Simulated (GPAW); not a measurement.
Two runs on GaP (honeycomb monolayer).

The cell holds 2 atoms: 1 Ga and 1 P. Its edges and angles: a = 3.850 Å, b = 3.850 Å, c = 11.400 Å, α = 90.0°, β = 90.0°, γ = 120.0°. Vacuum lies along c.

```
Ga P
1.0
     3.84993    0.00000    0.00000
    -1.92497    3.33414    0.00000
     0.00000    0.00000   11.40000
Ga P
1 1
Direct
  0.33333 0.66667 0.48097
  0.66667 0.33333 0.51903
```

The structure was relaxed with LDA. The runs that relaxed it are not among those shown.

The first (GPAW, one-shot HSE06 on LDA, PAW, 9×9×1 mesh, static) moved the gap on the mesh from 1.85 eV to 2.89 eV.

What gap does the second give (GPAW, one-shot Hartree-Fock on LDA, PAW, 9×9×1 mesh, static)?

7.80 eV, that is +4.92 eV from the first. Without screening, exchange opens the gap far too much.

Wall times in the study that this comes from, which may hold more runs than are used here (GPAW, GaP, 2 atoms, k-mesh 9×9×1, cutoff 450 eV), all on 4 MPI ranks of Arm Neoverse V2, shared host:

| run | level | wall time |
| --- | --- | --- |
| SCF | LDA | 3.9 s |
| hybrid levels | HSE06 on LDA | 3 s |
| hybrid levels | Hartree-Fock on LDA | 3.4 s |

Each time is that of one step. Some steps read the files of earlier runs, which need not all be listed here.

[Paths, hosts, dates, memory and timing lines, banners, echoed tables and standing remarks are left out of the program output.]

[Logs are printed without paths, hosts, clocks, repeated set-up lines and the standing remarks that a program may print on its own settings, such as how far it seeks lower states.]

[Runs of the session that timed out or met a known fault of the program may be left out.]

[Hosts, paths, dates, database ids (printed as entryN), source tags and the programs' standing remarks are cut or masked in the printed files.]
